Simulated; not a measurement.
# Minibands of GaN/AlN superlattices, part 6 of 7

Aim: gap, minibands and decay constants of GaN/AlN superlattices of several periods. The crystals are GaN zinc blende(001) and AlN zinc blende(001), on a common net of side 3.217 Å (+0.0 % and +3.4 % against typed lattice constants near PBE's). Layer spacings come from each crystal relaxed along the normal on that net, and the joins take bond lengths estimated from both crystals. The stacks are then relaxed. The first steps treat the bulk crystals alone.

PBE DFT, plane waves, PAW files (the session's first sound run).

So far, gap on path (eV): step 3 (the bulk crystal and its band edges, strain 0, crystal GaN zinc blende(001)) 1.54; step 10 (band edges of the superlattice, atomic layers of each crystal 4×4, k-mesh 8×8×4) 2.45; step 13 (band edges of the superlattice, atomic layers of each crystal 6×6, k-mesh 8×8×2) 2.39; step 16 (band edges of the superlattice, atomic layers of each crystal 8×8, k-mesh 8×8×2) 2.26; step 19 (band edges of the superlattice, atomic layers of each crystal 10×10, k-mesh …) 2.15.

## Step 22: Band edges of the superlattice, atomic layers of each crystal 12×12, k-mesh 8×8×2

Another period, with its own band edges.

The input, input.yaml:

```yaml
crystal:
  lattice:
    - [3.2173358544, 0.0, 0.0]
    - [0.0, 3.2173358544, 0.0]
    - [0.0, 0.0, 26.3443156107]
  atoms:
    - { symbol: "N", position: [0.5, 0.0, -0.0011003566] }
    - { symbol: Ga, position: [0.5, 0.5, 0.042486014] }
    - { symbol: "N", position: [0.0, 0.5, 0.0857368913] }
    - { symbol: Ga, position: [0.0, 0.0, 0.1288802452] }
    - { symbol: "N", position: [0.5, 0.0, 0.1720345326] }
    - { symbol: Ga, position: [0.5, 0.5, 0.2151901619] }
    - { symbol: "N", position: [0.0, 0.5, 0.2583468715] }
    - { symbol: Ga, position: [0.0, 0.0, 0.3014997854] }
    - { symbol: "N", position: [0.5, 0.0, 0.3446551544] }
    - { symbol: Ga, position: [0.5, 0.5, 0.3878007722] }
    - { symbol: "N", position: [0.0, 0.5, 0.4309348103] }
    - { symbol: Ga, position: [0.0, 0.0, 0.4741731109] }
    - { symbol: "N", position: [0.5, 0.0, 0.5177454166] }
    - { symbol: Al, position: [0.5, 0.5, 0.5574323642] }
    - { symbol: "N", position: [0.0, 0.5, 0.5975333014] }
    - { symbol: Al, position: [0.0, 0.0, 0.6377234186] }
    - { symbol: "N", position: [0.5, 0.0, 0.6779126026] }
    - { symbol: Al, position: [0.5, 0.5, 0.7180993073] }
    - { symbol: "N", position: [0.0, 0.5, 0.7582921759] }
    - { symbol: Al, position: [0.0, 0.0, 0.7984841172] }
    - { symbol: "N", position: [0.5, 0.0, 0.8386786368] }
    - { symbol: Al, position: [0.5, 0.5, 0.878874027] }
    - { symbol: "N", position: [0.0, 0.5, 0.9190761918] }
    - { symbol: Al, position: [0.0, 0.0, 0.9591936299] }
kpoints:
  mp_grid: { grid: [8, 8, 2] }
  band_path: { path: [VBM, CBM], npoints: 24 }
scf:
  occupations: { method: fixed }
  max_iter: 120
hamiltonian:
  xc: pbe
output:
  eigenvalues: true
  write_potential: true
  write_density: true
  volumetric_format: npy
```

Launch:

```
dft run input.yaml --threads 8 --pin off --max-ram 20480MiB --backend cpu --events-out ev --progress --plain --runs-dir out
```

Numbers of over 12 decimals in the logs are rounded to 6 here.

The program printed:

```text
[...]
Crystal: 24 atoms, lattice volume = 272.697 Å³
Basis set: ecut = 420 eV, 5345 PW (Γ)
Bands: 102, of which v1, the nominal top of the filled ones, is band 78 counted from 1 (77 counted from 0)
Symmetry: 4 space group operations
[...]
k-points: 50 of 128
[...]
--- Band table (eV; the first three rows and the last of 50) ---
  k-point 0: bands = [... 74 lower, 7.7960, 8.0339, 8.1118, 8.1119, 10.1693, 10.9420, 11.0913, 11.5247, ... 20 higher]
  k-point 1: bands = [... 74 lower, 7.8031, 7.9457, 8.1114, 8.1115, 10.2183, 10.9162, 10.9709, 11.4491, ... 20 higher]
  k-point 2: bands = [... 74 lower, 7.7820, 7.8812, 7.9660, 8.0758, 10.9058, 11.4533, 11.5088, 11.9979, ... 20 higher]
  k-point 49: bands = [... 74 lower, 5.8800, 5.8895, 5.8895, 5.9187, 11.2153, 11.2683, 11.5905, 11.6066, ... 20 higher]
[key lines of the parts left out:]
SCF converged after 7 iterations
Free energy (F): -30552.505040 eV
Fermi energy:    8.111916 eV
```

Elapsed: 1.7 min, on 8 threads of Arm Neoverse V2, shared host; peak memory 2.2 GiB; 14 min of CPU time.

The searched edges give 2.06 eV, as on the mesh.

For the gap on path, step 7 gave 2.57 eV; this run, with 24 atoms and atomic layers of each crystal 12×12, gives 2.06 eV.

## Step 23: Minibands and complex bands along the stacking, atomic layers of each crystal 12×12, k-mesh 8×8×2

This step: PBE DFT, plane waves, PAW files; complex bands by layer matching along the plane's normal.

The whole cell is now the period, so open channels are minibands and Im kz is the decay through the stack.

input.yaml, as its differences from that of step 22:

```diff
@@ -32,3 +32,2 @@
   mp_grid: { grid: [8, 8, 2] }
-  band_path: { path: [VBM, CBM], npoints: 24 }
 scf:
@@ -40,4 +39,6 @@
   eigenvalues: true
-  write_potential: true
-  write_density: true
-  volumetric_format: npy
+  transmission:
+    leads: [[0, 0]]
+    kpoints: [[0.0, 0.0], [0.5, 0.0]]
+    e_range: [-1.5, 3.56]
+    de: 0.07
```

The program printed:

```text
[...]
Crystal: 24 atoms, lattice volume = 272.697 Å³
Basis set: ecut = 420 eV, 5345 PW (Γ)
Bands: 102, of which v1, the nominal top of the filled ones, is band 78 counted from 1 (77 counted from 0)
Symmetry: 4 space group operations
[...]
k-points: 50 of 128
[...]
k-point 2: bands = [... 74 lower, 7.7820, 7.8812, 7.9660, 8.0758, 10.9058, 11.4533, 11.5088, 11.9979, ... 20 higher]
  k-point 49: bands = [... 74 lower, 5.8800, 5.8895, 5.8895, 5.9187, 11.2153, 11.2683, 11.5905, 11.6066, ... 20 higher]
--- Transmission ---
  basis      : 89 plane waves across, 34 finite elements along
  points     : 2, as listed
[...]
channels       : 0.000000e0 a spin
[...]
slowest decay  : 0.1825 /Å at (0.0000, 0.0000)
[key lines of the parts left out:]
SCF converged after 7 iterations
Free energy (F): -30552.505040 eV
Fermi energy:    8.111916 eV
```

The job ended after 24 s (8 threads; peak memory 2 GiB; 3 min of CPU time).

At the listed wavevectors the last open channel is at -0.10 eV and the next at +2.07 eV on the grid. At +1.02 eV, the grid energy nearest the filling level (the middle of the gap on the SCF mesh), the slowest state at the listed wavevectors decays with κ = 0.182 Å⁻¹, its amplitude falling by e over 5.5 Å.

## Step 24: Relaxation, stack GaN 16 / AlN 16, atomic layers of each crystal 16×16

This step: PBE DFT, plane waves, PAW files.

System of this step: GaN (16) / AlN (16). The cell holds 32 atoms: 16 N, 8 Ga and 8 Al. Its edges and angles: a = 3.217 Å, b = 3.217 Å, c = 35.125 Å, α = 90.0°, β = 90.0°, γ = 90.0°. Regions: 0: GaN, 16 atoms (8 N and 8 Ga); 1: AlN, 16 atoms (8 N and 8 Al). The structure's axis is c.

The stack is relaxed at a fixed cell, since the spacings at the joins were only estimated. The total length stays as laid.

The input, input.yaml:

```yaml
crystal:
  lattice:
    - [3.2173358544, 0.0, 0.0]
    - [0.0, 3.2173358544, 0.0]
    - [0.0, 0.0, 35.1254539426]
  atoms:
    - { symbol: "N", position: [0.5, 0.0, 0.0] }
    - { symbol: Ga, position: [0.5, 0.5, 0.032361887] }
    - { symbol: "N", position: [0.0, 0.5, 0.0647237739] }
    - { symbol: Ga, position: [0.0, 0.0, 0.0970856609] }
    - { symbol: "N", position: [0.5, 0.0, 0.1294475478] }
    - { symbol: Ga, position: [0.5, 0.5, 0.1618094348] }
    - { symbol: "N", position: [0.0, 0.5, 0.1941713217] }
    - { symbol: Ga, position: [0.0, 0.0, 0.2265332087] }
    - { symbol: "N", position: [0.5, 0.0, 0.2588950956] }
    - { symbol: Ga, position: [0.5, 0.5, 0.2912569826] }
    - { symbol: "N", position: [0.0, 0.5, 0.3236188695] }
    - { symbol: Ga, position: [0.0, 0.0, 0.3559807565] }
    - { symbol: "N", position: [0.5, 0.0, 0.3883426434] }
    - { symbol: Ga, position: [0.5, 0.5, 0.4207045304] }
    - { symbol: "N", position: [0.0, 0.5, 0.4530664173] }
    - { symbol: Ga, position: [0.0, 0.0, 0.4854283043] }
    - { symbol: "N", position: [0.5, 0.0, 0.51694281] }
    - { symbol: Al, position: [0.5, 0.5, 0.5470793206] }
    - { symbol: "N", position: [0.0, 0.5, 0.5772158311] }
    - { symbol: Al, position: [0.0, 0.0, 0.6073523417] }
    - { symbol: "N", position: [0.5, 0.0, 0.6374888522] }
    - { symbol: Al, position: [0.5, 0.5, 0.6676253628] }
    - { symbol: "N", position: [0.0, 0.5, 0.6977618733] }
    - { symbol: Al, position: [0.0, 0.0, 0.7278983839] }
    - { symbol: "N", position: [0.5, 0.0, 0.7580348944] }
    - { symbol: Al, position: [0.5, 0.5, 0.788171405] }
    - { symbol: "N", position: [0.0, 0.5, 0.8183079155] }
    - { symbol: Al, position: [0.0, 0.0, 0.8484444261] }
    - { symbol: "N", position: [0.5, 0.0, 0.8785809366] }
    - { symbol: Al, position: [0.5, 0.5, 0.9087174472] }
    - { symbol: "N", position: [0.0, 0.5, 0.9388539577] }
    - { symbol: Al, position: [0.0, 0.0, 0.9689904683] }
kpoints:
  mp_grid: { grid: [8, 8, 2] }
scf:
  occupations: { method: fixed }
  max_iter: 120
hamiltonian:
  xc: pbe
output:
  eigenvalues: false
  forces: true
relax:
  f_tol: 0.02
  max_steps: 40
```

The program printed:

```text
[...]
Crystal: 32 atoms, lattice volume = 363.592 Å³
Basis set: ecut = 420 eV, 7101 PW (Γ), exchange–correlation on 48×48×480 points (8 copies of the dense FFT grid, shifted against one another)
Bands: 136, of which v1, the nominal top of the filled ones, is band 104 counted from 1 (103 counted from 0)
Symmetry: 4 space group operations
[...]
k-points: 50 of 128
[...]
- { symbol: Al, position: [0.0, 0.0, 0.728329] }
    - { symbol: N, position: [0.5, 0.0, 0.758471] }
    - { symbol: Al, position: [0.5, 0.5, 0.788612] }
    - { symbol: N, position: [0.0, 0.5, 0.818753] }
    - { symbol: Al, position: [0.0, 0.0, 0.848894] }
    - { symbol: N, position: [0.5, 0.0, 0.879033] }
    - { symbol: Al, position: [0.5, 0.5, 0.909174] }
    - { symbol: N, position: [0.0, 0.5, 0.939316] }
    - { symbol: Al, position: [0.0, 0.0, 0.969390] }
[...]
[key lines of the parts left out:]
SCF converged after 4 iterations
Free energy (F): -40736.670220 eV
Fermi energy:    8.151592 eV
```

Run time: 79 s. Hardware: 8 threads; peak memory 2.9 GiB; 10 min of CPU time.

The largest force component on a free atom ends at 0.0050 eV/Å.

## Step 25: Band edges of the superlattice, atomic layers of each crystal 16×16, k-mesh 8×8×2

Another period, with its own band edges.

The input, input.yaml:

```yaml
crystal:
  lattice:
    - [3.2173358544, 0.0, 0.0]
    - [0.0, 3.2173358544, 0.0]
    - [0.0, 0.0, 35.1254539426]
  atoms:
    - { symbol: "N", position: [0.5, 0.0, -0.0008446677] }
    - { symbol: Ga, position: [0.5, 0.5, 0.031849469] }
    - { symbol: "N", position: [0.0, 0.5, 0.0642802899] }
    - { symbol: Ga, position: [0.0, 0.0, 0.096633781] }
    - { symbol: "N", position: [0.5, 0.0, 0.1289952867] }
    - { symbol: Ga, position: [0.5, 0.5, 0.1613605768] }
    - { symbol: "N", position: [0.0, 0.5, 0.1937256484] }
    - { symbol: Ga, position: [0.0, 0.0, 0.226091497] }
    - { symbol: "N", position: [0.5, 0.0, 0.2584585346] }
    - { symbol: Ga, position: [0.5, 0.5, 0.2908250503] }
    - { symbol: "N", position: [0.0, 0.5, 0.3231942023] }
    - { symbol: Ga, position: [0.0, 0.0, 0.3555613324] }
    - { symbol: "N", position: [0.5, 0.0, 0.3879324463] }
    - { symbol: Ga, position: [0.5, 0.5, 0.4202969574] }
    - { symbol: "N", position: [0.0, 0.5, 0.4526535037] }
    - { symbol: Ga, position: [0.0, 0.0, 0.4850847476] }
    - { symbol: "N", position: [0.5, 0.0, 0.5177728851] }
    - { symbol: Al, position: [0.5, 0.5, 0.547534046] }
    - { symbol: "N", position: [0.0, 0.5, 0.5776170356] }
    - { symbol: Al, position: [0.0, 0.0, 0.6077621688] }
    - { symbol: "N", position: [0.5, 0.0, 0.6379045409] }
    - { symbol: Al, position: [0.5, 0.5, 0.668044564] }
    - { symbol: "N", position: [0.0, 0.5, 0.6981874084] }
    - { symbol: Al, position: [0.0, 0.0, 0.7283286339] }
    - { symbol: "N", position: [0.5, 0.0, 0.7584706426] }
    - { symbol: Al, position: [0.5, 0.5, 0.7886118225] }
    - { symbol: "N", position: [0.0, 0.5, 0.8187531225] }
    - { symbol: Al, position: [0.0, 0.0, 0.84889401] }
    - { symbol: "N", position: [0.5, 0.0, 0.8790333996] }
    - { symbol: Al, position: [0.5, 0.5, 0.9091743399] }
    - { symbol: "N", position: [0.0, 0.5, 0.9393157176] }
    - { symbol: Al, position: [0.0, 0.0, 0.9693896674] }
kpoints:
  mp_grid: { grid: [8, 8, 2] }
  band_path: { path: [VBM, CBM], npoints: 24 }
scf:
  occupations: { method: fixed }
  max_iter: 120
hamiltonian:
  xc: pbe
output:
  eigenvalues: true
  write_potential: true
  write_density: true
  volumetric_format: npy
```

The program printed:

```text
[...]
Crystal: 32 atoms, lattice volume = 363.592 Å³
Basis set: ecut = 420 eV, 7101 PW (Γ)
Bands: 136, of which v1, the nominal top of the filled ones, is band 104 counted from 1 (103 counted from 0)
Symmetry: 8 space group operations
[...]
k-points: 30 of 128
[...]
--- Band table (eV; the first three rows and the last of 30) ---
  k-point 0: bands = [... 100 lower, 7.9370, 8.0664, 8.1517, 8.1517, 10.0685, 10.7386, 10.8584, 11.2883, ... 28 higher]
  k-point 1: bands = [... 100 lower, 7.9372, 8.0353, 8.1515, 8.1515, 10.0798, 10.6960, 10.8629, 11.2760, ... 28 higher]
  k-point 2: bands = [... 100 lower, 7.9142, 7.9408, 8.0063, 8.1127, 10.8362, 11.2349, 11.3822, 11.7400, ... 28 higher]
  k-point 29: bands = [... 100 lower, 5.9326, 5.9339, 5.9339, 5.9571, 11.1363, 11.1695, 11.4897, 11.5015, ... 28 higher]
[key lines of the parts left out:]
SCF converged after 7 iterations
Free energy (F): -40736.670136 eV
Fermi energy:    8.151667 eV
```

Run time: 2.2 min. Hardware: 8 threads; peak memory 3.1 GiB.

Levels at VBM (eV): -5.81, -5.46, -4.98, -4.74, -4.58, -4.14, -4.03, -3.35, -3.31, -2.67, -2.67, -2.58, -2.58, -2.50, -2.50, -2.48, -2.47, -2.36, -2.36, -2.30, -2.30, -2.03, -2.03, -1.98, -1.98, -1.63, -1.63, -1.57, -1.57, -1.57, -1.54, -1.20, -1.20, -1.13, -1.13, -0.82, -0.82, -0.79, -0.79, -0.74.

The searched edges give 1.92 eV, as on the mesh.

Between step 7 and this run (32 atoms and atomic layers of each crystal 16×16) the value for the gap on path moves from 2.57 eV to 1.92 eV.

## Step 26: Minibands and complex bands along the stacking, atomic layers of each crystal 16×16, k-mesh 8×8×2

This step: PBE DFT, plane waves, PAW files; complex bands by layer matching along the plane's normal.

The whole cell is now the period, so open channels are minibands and Im kz is the decay through the stack.

input.yaml, as its differences from that of step 25:

```diff
@@ -40,3 +40,2 @@
   mp_grid: { grid: [8, 8, 2] }
-  band_path: { path: [VBM, CBM], npoints: 24 }
 scf:
@@ -48,4 +47,6 @@
   eigenvalues: true
-  write_potential: true
-  write_density: true
-  volumetric_format: npy
+  transmission:
+    leads: [[0, 0]]
+    kpoints: [[0.0, 0.0], [0.5, 0.0]]
+    e_range: [-1.5, 3.42]
+    de: 0.07
```

The program printed:

```text
[...]
Crystal: 32 atoms, lattice volume = 363.592 Å³
Basis set: ecut = 420 eV, 7101 PW (Γ)
Bands: 136, of which v1, the nominal top of the filled ones, is band 104 counted from 1 (103 counted from 0)
Symmetry: 8 space group operations
[...]
k-points: 30 of 128
[...]
k-point 29: bands = [... 100 lower, 5.9326, 5.9339, 5.9339, 5.9571, 11.1363, 11.1695, 11.4897, 11.5015, ... 28 higher]
--- Transmission ---
  basis      : 89 plane waves across, 44 finite elements along
  points     : 2, as listed
[...]
crystal 0  : Al8N16Ga8, at the sites [0, 0], period 35.1255 Å: whole cells are its period
[...]
channels       : 0.000000e0 a spin
[...]
slowest decay  : 0.1816 /Å at (0.0000, 0.0000)
[key lines of the parts left out:]
SCF converged after 7 iterations
Free energy (F): -40736.670136 eV
Fermi energy:    8.151667 eV
```

Run time: 28 s. Hardware: 8 threads; peak memory 2.6 GiB; 3.6 min of CPU time.

Lower lead, k parallel (0, 0); values up to 0.51307 1/Å, a degenerate pair printed once or twice; energies at which all values exceed this have no row. The Im kz of the slowest decaying states by energy, zero at the highest filled level on the SCF mesh:

| energy (eV) | decay 1 (Å⁻¹) | decay 2 (Å⁻¹) |
| --- | --- | --- |
| -1.50 | - | - |
| -1.36 | - | - |
| -1.15 | 0.0145 | 0.0165 |
| -1.01 | - | - |
| -0.80 | 0.0118 | - |
| -0.66 | 0.0115 | 0.0761 |
| -0.52 | 0.0267 | 0.0267 |
| -0.31 | 0.0594 | 0.166 |
| -0.17 | 0.0522 | 0.179 |
| -0.03 | 0.0714 | 0.208 |
| 0.04 | 0.0979 | 0.246 |
| 0.18 | 0.129 | 0.331 |
| 0.39 | 0.156 | 0.405 |
| 0.53 | 0.167 | 0.443 |
| 0.67 | 0.175 | 0.475 |
| 0.88 | 0.181 | - |
| 1.02 | 0.182 | - |
| 1.23 | 0.177 | 0.508 |
| 1.37 | 0.171 | 0.489 |
| 1.51 | 0.160 | 0.469 |
| 1.72 | 0.133 | 0.437 |
| 1.86 | 0.0922 | 0.413 |
| 2.07 | 0.100 | 0.374 |
| 2.21 | 0.104 | 0.345 |
| 2.42 | 0.0801 | 0.293 |
| 2.56 | 0.248 | - |
| 2.70 | 0.0420 | 0.158 |
| 2.91 | 0.0698 | 0.163 |
| 3.05 | 0.0498 | 0.118 |
| 3.26 | 0.0880 | - |
| 3.40 | 0.0154 | 0.0526 |

At the listed wavevectors the last open channel is at -0.10 eV and the next at +2.56 eV on the grid, wider than the gap, since narrow bands can fall between grid energies. At +0.95 eV, the grid energy nearest the filling level (the middle of the gap on the SCF mesh), the slowest state at the listed wavevectors decays with κ = 0.182 Å⁻¹, its amplitude falling by e over 5.5 Å.

## Step 27: Relaxation, stack GaN 20 / AlN 20, atomic layers of each crystal 20×20

This step: PBE DFT, plane waves, PAW files.

System of this step: GaN (20) / AlN (20). The cell holds 40 atoms: 20 N, 10 Ga and 10 Al. Cell: a = 3.217 Å, b = 3.217 Å, c = 43.907 Å, α = 90.0°, β = 90.0°, γ = 90.0°. Regions: 0: GaN, 20 atoms (10 N and 10 Ga); 1: AlN, 20 atoms (10 N and 10 Al). The structure's axis is c.

The stack is relaxed at a fixed cell, since the spacings at the joins were only estimated. The total length stays as laid.

The input, input.yaml:

```yaml
crystal:
  lattice:
    - [3.2173358544, 0.0, 0.0]
    - [0.0, 3.2173358544, 0.0]
    - [0.0, 0.0, 43.9065922745]
  atoms:
    - { symbol: "N", position: [0.5, 0.0, 0.0] }
    - { symbol: Ga, position: [0.5, 0.5, 0.0258896423] }
    - { symbol: "N", position: [0.0, 0.5, 0.0517792846] }
    - { symbol: Ga, position: [0.0, 0.0, 0.077668927] }
    - { symbol: "N", position: [0.5, 0.0, 0.1035585693] }
    - { symbol: Ga, position: [0.5, 0.5, 0.1294482116] }
    - { symbol: "N", position: [0.0, 0.5, 0.1553378539] }
    - { symbol: Ga, position: [0.0, 0.0, 0.1812274963] }
    - { symbol: "N", position: [0.5, 0.0, 0.2071171386] }
    - { symbol: Ga, position: [0.5, 0.5, 0.2330067809] }
    - { symbol: "N", position: [0.0, 0.5, 0.2588964232] }
    - { symbol: Ga, position: [0.0, 0.0, 0.2847860656] }
    - { symbol: "N", position: [0.5, 0.0, 0.3106757079] }
    - { symbol: Ga, position: [0.5, 0.5, 0.3365653502] }
    - { symbol: "N", position: [0.0, 0.5, 0.3624549925] }
    - { symbol: Ga, position: [0.0, 0.0, 0.3883446348] }
    - { symbol: "N", position: [0.5, 0.0, 0.4142342772] }
    - { symbol: Ga, position: [0.5, 0.5, 0.4401239195] }
    - { symbol: "N", position: [0.0, 0.5, 0.4660135618] }
    - { symbol: Ga, position: [0.0, 0.0, 0.4919032041] }
    - { symbol: "N", position: [0.5, 0.0, 0.517114938] }
    - { symbol: Al, position: [0.5, 0.5, 0.5412242701] }
    - { symbol: "N", position: [0.0, 0.5, 0.5653336022] }
    - { symbol: Al, position: [0.0, 0.0, 0.5894429342] }
    - { symbol: "N", position: [0.5, 0.0, 0.6135522663] }
    - { symbol: Al, position: [0.5, 0.5, 0.6376615984] }
    - { symbol: "N", position: [0.0, 0.5, 0.6617709305] }
    - { symbol: Al, position: [0.0, 0.0, 0.6858802625] }
    - { symbol: "N", position: [0.5, 0.0, 0.7099895946] }
    - { symbol: Al, position: [0.5, 0.5, 0.7340989267] }
    - { symbol: "N", position: [0.0, 0.5, 0.7582082588] }
    - { symbol: Al, position: [0.0, 0.0, 0.7823175908] }
    - { symbol: "N", position: [0.5, 0.0, 0.8064269229] }
    - { symbol: Al, position: [0.5, 0.5, 0.830536255] }
    - { symbol: "N", position: [0.0, 0.5, 0.8546455871] }
    - { symbol: Al, position: [0.0, 0.0, 0.8787549191] }
    - { symbol: "N", position: [0.5, 0.0, 0.9028642512] }
    - { symbol: Al, position: [0.5, 0.5, 0.9269735833] }
    - { symbol: "N", position: [0.0, 0.5, 0.9510829154] }
    - { symbol: Al, position: [0.0, 0.0, 0.9751922474] }
kpoints:
  mp_grid: { grid: [8, 8, 2] }
scf:
  occupations: { method: fixed }
  max_iter: 120
hamiltonian:
  xc: pbe
output:
  eigenvalues: false
  forces: true
relax:
  f_tol: 0.02
  max_steps: 40
```

The program printed:

```text
[...]
Crystal: 40 atoms, lattice volume = 454.488 Å³
Basis set: ecut = 420 eV, 8891 PW (Γ), exchange–correlation on 48×48×600 points (8 copies of the dense FFT grid, shifted against one another)
Bands: 170, of which v1, the nominal top of the filled ones, is band 130 counted from 1 (129 counted from 0)
Symmetry: 4 space group operations
[...]
k-points: 50 of 128
[...]
- { symbol: Al, position: [0.0, 0.0, 0.782622] }
    - { symbol: N, position: [0.5, 0.0, 0.806737] }
    - { symbol: Al, position: [0.5, 0.5, 0.830852] }
    - { symbol: N, position: [0.0, 0.5, 0.854968] }
    - { symbol: Al, position: [0.0, 0.0, 0.879086] }
    - { symbol: N, position: [0.5, 0.0, 0.903203] }
    - { symbol: Al, position: [0.5, 0.5, 0.927323] }
    - { symbol: N, position: [0.0, 0.5, 0.951446] }
    - { symbol: Al, position: [0.0, 0.0, 0.975520] }
[...]
[key lines of the parts left out:]
SCF converged after 4 iterations
Free energy (F): -50920.834935 eV
Fermi energy:    8.175152 eV
```

Wall time 2.3 min (8 threads); peak memory 4.3 GiB; 18 min of CPU time.

The largest force component on a free atom ends at 0.0034 eV/Å.

(Part 6 of 7 ends here.)

[Logs are printed without paths, hosts, clocks, repeated set-up lines and the standing remarks that a program may print on its own settings, such as how far it seeks lower states.]

[Hosts, paths, dates, database ids (printed as entryN), source tags and the programs' standing remarks are cut or masked in the printed files.]
